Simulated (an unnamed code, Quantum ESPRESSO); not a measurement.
# 1T-GeI2, 1 layer in a field-effect set-up, part 3 of 8

Wanted: induced charge and band edges of 1T-GeI2, 1 layer beside a charged plate.

Quantum ESPRESSO 7.5; plane-wave DFT, PBEsol, GBRV ultrasoft pseudopotentials; geometry by the unnamed code with PAW datasets.

So far. Step 3 (Ground state: neutral sheet, no gate): The run needed 11 iterations to bring the estimated error under 1e-07 Ry.

**6. Band structure: neutral sheet, no gate**

A bands run reads the converged density and follows the path given under K_POINTS.

The input, g0.bands.in:

```
&control
  prefix = 'g0.bands'
  outdir = './out'
  pseudo_dir = './pseudo'
  calculation = 'bands'
  tefield = .true.
  dipfield = .true.
/
&system
  ibrav = 0
  nat = 3
  ntyp = 2
  ecutwfc = 40
  ecutrho = 200
  occupations = 'smearing'
  smearing = 'fd'
  degauss = 0.004
  edir = 3
  emaxpos = 0.231812
  eopreg = 0.01
  eamp = 0.0
  nbnd = 20
/
&electrons
  conv_thr = 1e-07
  mixing_beta = 0.4
  electron_maxstep = 120
  mixing_mode = 'local-TF'
/
ATOMIC_SPECIES
  I   126.9045  i_pbesol_v1.uspp.F.UPF
  Ge  72.6300  ge_pbesol_v1.4.uspp.F.UPF
CELL_PARAMETERS angstrom
  4.30364384792087 -0.00000000000000 -0.00000000000000
  -2.15182192396044 3.72706490114009 -0.00000000000000
  -0.00000000000000 -0.00000000000000 23.78885438200000
ATOMIC_POSITIONS crystal
  I   0.666666666667 0.333333333333 0.426756704530
  Ge  0.000000000000 0.000000000000 0.500000223693
  I   0.333333333333 0.666666666667 0.573243071777
K_POINTS crystal_b
4
  0.0000000000 0.0000000000 0.0000000000 14
  0.5000000000 0.0000000000 0.0000000000 14
  0.3333333333 0.3333333333 0.0000000000 14
  0.0000000000 0.0000000000 0.0000000000 1
```

Run with:

```bash
cp -r out/g0.save out/g0.bands.save
cp out/g0.xml out/g0.bands.xml
OMP_NUM_THREADS=1 mpirun -n 4 pw.x -nk 4 -in g0.bands.in > g0.bands.out
```

The log of the run:

```text
[banner, memory and clock lines left out]
Program PWSCF v.7.5 starts

          URL

     Presently no symmetry can be used with electric field

     Atomic positions and unit cell read from directory:
     ./out/g0.bands.save/

     G-vector sticks info

     bravais-lattice index     =            0
     lattice parameter (alat)  =       8.1327  a.u.
     unit-cell volume          =    2574.9773 (a.u.)^3
     number of atoms/cell      =            3
     number of atomic types    =            2
     number of electrons       =        28.00
     number of Kohn-Sham states=           20
     kinetic-energy cutoff     =      40.0000  Ry
     charge density cutoff     =     200.0000  Ry
     Exchange-correlation= SLA  PW   PSX  PSC
                           (   1   4  10   8   0   0   0)

     celldm(1)=   8.132708  celldm(2)=   0.000000  celldm(3)=   0.000000
     celldm(4)=   0.000000  celldm(5)=   0.000000  celldm(6)=   0.000000

     crystal axes: (cart. coord. in units of alat)
               a(1) = (   1.000000  -0.000000  -0.000000 )
               a(2) = (  -0.500000   0.866025  -0.000000 )
               a(3) = (  -0.000000  -0.000000   5.527608 )

     reciprocal axes: (cart. coord. in units 2 pi/alat)
               b(1) = (  1.000000  0.577350  0.000000 )
               b(2) = (  0.000000  1.154701  0.000000 )
               b(3) = (  0.000000  0.000000  0.180910 )

     PseudoPot. # 1 for I  read from file:
     ./pseudo/i_pbesol_v1.uspp.F.UPF
     Pseudo is Ultrasoft + core correction, Zval =  7.0
     Generated by new atomic code, or converted to UPF format
     Using radial grid of  893 points,  6 beta functions with:
                l(1) =   0
                l(2) =   0
                l(3) =   1
                l(4) =   1
                l(5) =   2
                l(6) =   2
     Q(r) pseudized with  8 coefficients,  rinner =    1.500   1.500   1.500
                                                       1.500   1.500

     PseudoPot. # 2 for Ge read from file:
     ./pseudo/ge_pbesol_v1.4.uspp.F.UPF
     Pseudo is Ultrasoft + core correction, Zval = 14.0
     Generated by new atomic code, or converted to UPF format
     Using radial grid of  873 points,  6 beta functions with:
                l(1) =   0
                l(2) =   0
                l(3) =   1
                l(4) =   1
                l(5) =   2
                l(6) =   2
     Q(r) pseudized with  8 coefficients,  rinner =    1.400   1.400   1.400
                                                       1.400   1.400

     atomic species   valence    mass     pseudopotential
     I                 7.00   126.90450     I ( 1.00)
     Ge               14.00    72.63000     Ge( 1.00)

     No symmetry found

   Cartesian axes

     site n.     atom                  positions (alat units)
         1        I      tau(   1) = (   0.5000000   0.2886751   2.3589436  )
         2        Ge     tau(   2) = (   0.0000000   0.0000000   2.7638050  )
         3        I      tau(   3) = (  -0.0000000   0.5773503   3.1686628  )

     number of k points=    43  Fermi-Dirac smearing, width (Ry)=  0.0040
                       cart. coord. in units 2pi/alat
        k(    1) = (   0.0000000   0.0000000   0.0000000), wk =   0.0465116
        k(    2) = (   0.0357143   0.0206197   0.0000000), wk =   0.0465116
        k(    3) = (   0.0714286   0.0412393   0.0000000), wk =   0.0465116
        k(    4) = (   0.1071429   0.0618590   0.0000000), wk =   0.0465116
        k(    5) = (   0.1428571   0.0824786   0.0000000), wk =   0.0465116
        k(    6) = (   0.1785714   0.1030983   0.0000000), wk =   0.0465116
        k(    7) = (   0.2142857   0.1237179   0.0000000), wk =   0.0465116
        k(    8) = (   0.2500000   0.1443376   0.0000000), wk =   0.0465116
        k(    9) = (   0.2857143   0.1649572   0.0000000), wk =   0.0465116
        k(   10) = (   0.3214286   0.1855769   0.0000000), wk =   0.0465116
        k(   11) = (   0.3571429   0.2061965   0.0000000), wk =   0.0465116
        k(   12) = (   0.3928571   0.2268162   0.0000000), wk =   0.0465116
        k(   13) = (   0.4285714   0.2474358   0.0000000), wk =   0.0465116
        k(   14) = (   0.4642857   0.2680555   0.0000000), wk =   0.0465116
        k(   15) = (   0.5000000   0.2886751   0.0000000), wk =   0.0465116
        k(   16) = (   0.4880952   0.3092948   0.0000000), wk =   0.0465116
        k(   17) = (   0.4761905   0.3299144   0.0000000), wk =   0.0465116
        k(   18) = (   0.4642857   0.3505341   0.0000000), wk =   0.0465116
        k(   19) = (   0.4523810   0.3711537   0.0000000), wk =   0.0465116
        k(   20) = (   0.4404762   0.3917734   0.0000000), wk =   0.0465116
        k(   21) = (   0.4285714   0.4123930   0.0000000), wk =   0.0465116
        k(   22) = (   0.4166667   0.4330127   0.0000000), wk =   0.0465116
        k(   23) = (   0.4047619   0.4536324   0.0000000), wk =   0.0465116
        k(   24) = (   0.3928571   0.4742520   0.0000000), wk =   0.0465116
        k(   25) = (   0.3809524   0.4948717   0.0000000), wk =   0.0465116
        k(   26) = (   0.3690476   0.5154913   0.0000000), wk =   0.0465116
        k(   27) = (   0.3571429   0.5361110   0.0000000), wk =   0.0465116
        k(   28) = (   0.3452381   0.5567306   0.0000000), wk =   0.0465116
        k(   29) = (   0.3333333   0.5773503   0.0000000), wk =   0.0465116
        k(   30) = (   0.3095238   0.5361110   0.0000000), wk =   0.0465116
        k(   31) = (   0.2857143   0.4948717   0.0000000), wk =   0.0465116
        k(   32) = (   0.2619048   0.4536324   0.0000000), wk =   0.0465116
        k(   33) = (   0.2380952   0.4123930   0.0000000), wk =   0.0465116
        k(   34) = (   0.2142857   0.3711537   0.0000000), wk =   0.0465116
        k(   35) = (   0.1904762   0.3299144   0.0000000), wk =   0.0465116
        k(   36) = (   0.1666667   0.2886751   0.0000000), wk =   0.0465116
        k(   37) = (   0.1428571   0.2474358   0.0000000), wk =   0.0465116
        k(   38) = (   0.1190476   0.2061965   0.0000000), wk =   0.0465116
        k(   39) = (   0.0952381   0.1649572   0.0000000), wk =   0.0465116
        k(   40) = (   0.0714286   0.1237179   0.0000000), wk =   0.0465116
        k(   41) = (   0.0476190   0.0824786   0.0000000), wk =   0.0465116
        k(   42) = (   0.0238095   0.0412393   0.0000000), wk =   0.0465116
        k(   43) = (   0.0000000   0.0000000   0.0000000), wk =   0.0465116

     Dense  grid:   123071 G-vectors     FFT dimensions: (  40,  40, 216)

     Smooth grid:    88129 G-vectors     FFT dimensions: (  36,  36, 192)

     Check: negative core charge=   -0.000002

     The potential is recalculated from file :
[...]
-27.3854 -27.3830 -27.3806 -27.3793 -27.3783 -15.0970 -14.8281 -10.4466
    -6.7337  -5.5335  -5.3703  -4.4422  -4.1673  -4.0115  -0.3691   0.2730
     0.5757   2.1001   3.5568   3.8079

          k = 0.4286 0.2474 0.0000 ( 11002 PWs)   bands (ev):

   -27.3855 -27.3830 -27.3806 -27.3792 -27.3782 -15.0291 -14.8274 -10.5142
    -6.8251  -5.5407  -5.4165  -4.4605  -4.1892  -4.0869  -0.3649   0.3017
     0.5929   2.0238   3.8378   4.0680

          k = 0.4643 0.2681 0.0000 ( 11000 PWs)   bands (ev):

   -27.3856 -27.3830 -27.3806 -27.3792 -27.3781 -14.9783 -14.8347 -10.5576
    -6.8809  -5.5389  -5.4445  -4.4833  -4.2029  -4.1260  -0.3666   0.3181
     0.6051   1.9739   4.1387   4.2929

          k = 0.5000 0.2887 0.0000 ( 11042 PWs)   bands (ev):

   -27.3856 -27.3830 -27.3806 -27.3791 -27.3781 -14.9577 -14.8403 -10.5726
    -6.8996  -5.5370  -5.4539  -4.4937  -4.2075  -4.1375  -0.3679   0.3235
     0.6096   1.9565   4.3907   4.3975

          k = 0.4881 0.3093 0.0000 ( 11028 PWs)   bands (ev):

   -27.3856 -27.3830 -27.3806 -27.3791 -27.3781 -14.9567 -14.8397 -10.5733
    -6.8964  -5.5391  -5.4750  -4.4926  -4.2185  -4.1177  -0.3500   0.3167
     0.6096   1.9690   4.3932   4.4056

          k = 0.4762 0.3299 0.0000 ( 11024 PWs)   bands (ev):

   -27.3856 -27.3831 -27.3806 -27.3791 -27.3781 -14.9537 -14.8379 -10.5753
    -6.8868  -5.5456  -5.5335  -4.4896  -4.2500  -4.0630  -0.2977   0.2975
     0.6097   2.0061   4.4004   4.4281

          k = 0.4643 0.3505 0.0000 ( 11012 PWs)   bands (ev):

   -27.3855 -27.3831 -27.3805 -27.3792 -27.3782 -14.9488 -14.8350 -10.5786
    -6.8710  -5.6187  -5.5575  -4.4850  -4.2979  -3.9849  -0.2153   0.2691
     0.6095   2.0671   4.4119   4.4586

          k = 0.4524 0.3712 0.0000 ( 11000 PWs)   bands (ev):

   -27.3855 -27.3832 -27.3805 -27.3792 -27.3782 -14.9421 -14.8311 -10.5833
    -6.8489  -5.7192  -5.5763  -4.4792  -4.3560  -3.8955  -0.1094   0.2363
     0.6089   2.1514   4.4264   4.4887

          k = 0.4405 0.3918 0.0000 ( 11004 PWs)   bands (ev):

   -27.3854 -27.3833 -27.3804 -27.3792 -27.3782 -14.9337 -14.8266 -10.5893
    -6.8207  -5.8257  -5.6039  -4.4727  -4.4174  -3.8053   0.0124   0.2041
     0.6075   2.2584   4.4416   4.5128

          k = 0.4286 0.4124 0.0000 ( 11014 PWs)   bands (ev):

   -27.3853 -27.3834 -27.3803 -27.3792 -27.3783 -14.9238 -14.8217 -10.5964
    -6.7866  -5.9317  -5.6420  -4.4754  -4.4660  -3.7219   0.1413   0.1773
     0.6052   2.3876   4.4507   4.5284

          k = 0.4167 0.4330 0.0000 ( 10998 PWs)   bands (ev):

   -27.3852 -27.3835 -27.3802 -27.3792 -27.3784 -14.9126 -14.8169 -10.6047
    -6.7468  -6.0325  -5.6917  -4.5243  -4.4600  -3.6503   0.1598   0.2680
     0.6022   2.5389   4.4385   4.5328

          k = 0.4048 0.4536 0.0000 ( 11010 PWs)   bands (ev):

   -27.3851 -27.3836 -27.3801 -27.3792 -27.3784 -14.9005 -14.8125 -10.6136
    -6.7017  -6.1248  -5.7528  -4.5603  -4.4554  -3.5934   0.1543   0.3811
     0.6015   2.7118   4.4037   4.5209

          k = 0.3929 0.4743 0.0000 ( 11014 PWs)   bands (ev):

   -27.3850 -27.3837 -27.3800 -27.3792 -27.3785 -14.8876 -14.8090 -10.6231
    -6.6518  -6.2063  -5.8232  -4.5821  -4.4534  -3.5520   0.1621   0.4616
     0.6144   2.9054   4.3719   4.4875

          k = 0.3810 0.4949 0.0000 ( 11014 PWs)   bands (ev):

   -27.3849 -27.3838 -27.3799 -27.3792 -27.3786 -14.8743 -14.8069 -10.6324
    -6.5981  -6.2754  -5.8993  -4.5901  -4.4551  -3.5252   0.1828   0.4879
     0.6566   3.1176   4.3570   4.4309

          k = 0.3690 0.5155 0.0000 ( 11014 PWs)   bands (ev):

   -27.3847 -27.3840 -27.3799 -27.3792 -27.3787 -14.8609 -14.8069 -10.6410
    -6.5420  -6.3311  -5.9763  -4.5858  -4.4619  -3.5102   0.2151   0.4756
     0.7090   3.3438   4.3560   4.3597

          k = 0.3571 0.5361 0.0000 ( 10998 PWs)   bands (ev):

   -27.3846 -27.3841 -27.3798 -27.3791 -27.3788 -14.8478 -14.8093 -10.6482
    -6.4869  -6.3731  -6.0475  -4.5714  -4.4748  -3.5038   0.2567   0.4457
     0.7496   3.5725   4.2770   4.3693

          k = 0.3452 0.5567 0.0000 ( 11000 PWs)   bands (ev):

   -27.3845 -27.3842 -27.3798 -27.3790 -27.3789 -14.8353 -14.8148 -10.6531
    -6.4402  -6.4012  -6.1025  -4.5493  -4.4946  -3.5023   0.3047   0.4049
     0.7734   3.7678   4.2290   4.3583

          k = 0.3333 0.5774 0.0000 ( 10998 PWs)   bands (ev):

   -27.3844 -27.3844 -27.3798 -27.3790 -27.3790 -14.8240 -14.8236 -10.6549
    -6.4159  -6.4158  -6.1246  -4.5214  -4.5213  -3.5024   0.3561   0.3561
     0.7808   3.8437   4.2841   4.2842

          k = 0.3095 0.5361 0.0000 ( 11030 PWs)   bands (ev):

   -27.3846 -27.3841 -27.3798 -27.3791 -27.3788 -14.8538 -14.8051 -10.6460
    -6.4520  -6.4075  -6.0455  -4.5924  -4.4557  -3.4984   0.2427   0.4573
     0.7563   3.7231   3.9897   4.4160

          k = 0.2857 0.4949 0.0000 ( 10994 PWs)   bands (ev):

   -27.3848 -27.3839 -27.3799 -27.3793 -27.3786 -14.9014 -14.7940 -10.6160
    -6.5090  -6.3567  -5.8862  -4.6734  -4.3876  -3.4825   0.1226   0.5375
     0.6956   3.5676   3.6671   4.2505

          k = 0.2619 0.4536 0.0000 ( 11006 PWs)   bands (ev):

   -27.3849 -27.3837 -27.3799 -27.3794 -27.3785 -14.9663 -14.7923 -10.5621
    -6.5269  -6.2756  -5.7019  -4.7418  -4.3274  -3.4564   0.0109   0.5767
     0.6145   3.3756   3.4522   4.0152

          k = 0.2381 0.4124 0.0000 ( 10988 PWs)   bands (ev):

   -27.3849 -27.3836 -27.3800 -27.3795 -27.3785 -15.0465 -14.8006 -10.4849
    -6.4906  -6.1782  -5.5083  -4.7741  -4.2828  -3.4248  -0.0843   0.5264
     0.5604   3.1289   3.3891   3.7686

          k = 0.2143 0.3712 0.0000 ( 10984 PWs)   bands (ev):

   -27.3849 -27.3834 -27.3802 -27.3796 -27.3785 -15.1380 -14.8187 -10.3890
    -6.3957  -6.0762  -5.3141  -4.7530  -4.2579  -3.3918  -0.1651   0.4440
     0.4821   2.9317   3.3655   3.5308

          k = 0.1905 0.3299 0.0000 ( 11000 PWs)   bands (ev):

   -27.3848 -27.3833 -27.3803 -27.3797 -27.3786 -15.2360 -14.8453 -10.2813
    -6.2424  -5.9722  -5.1271  -4.6751  -4.2522  -3.3590  -0.2418   0.3460
     0.3750   2.7826   3.2151   3.4716

          k = 0.1667 0.2887 0.0000 ( 10992 PWs)   bands (ev):

   -27.3846 -27.3833 -27.3804 -27.3797 -27.3788 -15.3354 -14.8781 -10.1705
    -6.0342  -5.8577  -4.9561  -4.5536  -4.2604  -3.3260  -0.3246   0.1650
     0.3133   2.6716   2.9751   3.3089

          k = 0.1429 0.2474 0.0000 ( 11000 PWs)   bands (ev):

   -27.3844 -27.3833 -27.3805 -27.3797 -27.3790 -15.4313 -14.9144 -10.0653
    -5.7771  -5.7179  -4.8115  -4.4135  -4.2721  -3.2931  -0.4175  -0.0411
     0.2336   2.5776   2.7477   3.1875

          k = 0.1190 0.2062 0.0000 ( 11002 PWs)   bands (ev):

   -27.3842 -27.3833 -27.3807 -27.3797 -27.3792 -15.5194 -14.9513  -9.9726
    -5.5400  -5.4805  -4.7064  -4.2818  -4.2722  -3.2677  -0.5197  -0.2455
     0.1043   2.4838   2.5446   3.0504

          k = 0.0952 0.1650 0.0000 ( 10952 PWs)   bands (ev):

   -27.3839 -27.3833 -27.3808 -27.3797 -27.3793 -15.5961 -14.9859  -9.8969
    -5.3181  -5.1585  -4.6501  -4.2477  -4.1772  -3.2708  -0.6352  -0.4162
    -0.0832   2.3693   2.3950   2.8703

          k = 0.0714 0.1237 0.0000 ( 10947 PWs)   bands (ev):

   -27.3837 -27.3833 -27.3809 -27.3797 -27.3795 -15.6585 -15.0157  -9.8399
    -5.0546  -4.8333  -4.6343  -4.2017  -4.1056  -3.3346  -0.7823  -0.5232
    -0.2878   2.2238   2.3208   2.7188

          k = 0.0476 0.0825 0.0000 ( 10991 PWs)   bands (ev):

   -27.3836 -27.3834 -27.3810 -27.3797 -27.3796 -15.7046 -15.0386  -9.8009
    -4.7609  -4.6384  -4.5426  -4.1466  -4.0631  -3.4803  -0.9758  -0.5590
    -0.4397   2.1107   2.2649   2.6018

          k = 0.0238 0.0412 0.0000 ( 10995 PWs)   bands (ev):

   -27.3835 -27.3834 -27.3810 -27.3797 -27.3796 -15.7328 -15.0529  -9.7785
    -4.6457  -4.4651  -4.3475  -4.0862  -4.0449  -3.6881  -1.1602  -0.5510
    -0.5182   2.0361   2.2298   2.5264

          k = 0.0000 0.0000 0.0000 ( 11029 PWs)   bands (ev):

   -27.3834 -27.3834 -27.3811 -27.3797 -27.3797 -15.7423 -15.0578  -9.7713
    -4.6489  -4.2865  -4.2865  -4.0506  -4.0506  -3.8277  -1.2373  -0.5415
    -0.5415   2.0094   2.2178   2.5002

     XML data file, pseudopotentials, collected wavefunctions

[key lines of the parts left out:]
Dipole field         -0.0000 Ry au,
```

This step gave:

* valence top, on the run's zero: -3.268 eV
* gap by band count: 2.030 eV

Band numbers count within the set of bands kept for display. Electronic bands along the path, in eV, zero at the highest filled level of the SCF mesh; v1 is the highest filled band, c1 the lowest empty one:

```
  point     v4     v3     v2     v1    c1    c2    c3    c4
      Γ  -0.99  -0.76  -0.76  -0.53  2.06  2.75  2.75  5.30
halfway  -1.73  -1.20  -0.74  -0.18  2.71  3.30  3.65  5.76
      M  -2.16  -1.20  -0.91  -0.84  2.92  3.62  3.90  5.25
halfway  -2.40  -1.23  -1.17  -0.36  3.45  3.56  3.89  5.83
      K  -2.83  -1.23  -1.23  -0.21  3.65  3.65  4.07  7.14
halfway  -1.66  -1.26  -0.97  -0.03  2.97  3.46  3.61  5.96
      Γ  -0.99  -0.76  -0.76  -0.53  2.06  2.75  2.75  5.30
```

Along this path the valence top lies between K and Γ and the conduction bottom at Γ.

[end of part 3 of 8]

[Logs are printed without paths, hosts, clocks, repeated set-up lines and the standing remarks that a program may print on its own settings, such as how far it seeks lower states.]

[Hosts, paths, dates, database ids (printed as entryN), source tags and the programs' standing remarks are cut or masked in the printed files.]

[Maps of the electrostatic potential energy from the unnamed code leave out the sawtooth potential of an applied field or a dipole correction, so their vacuum need not be flat; planar profiles and work functions include it.]
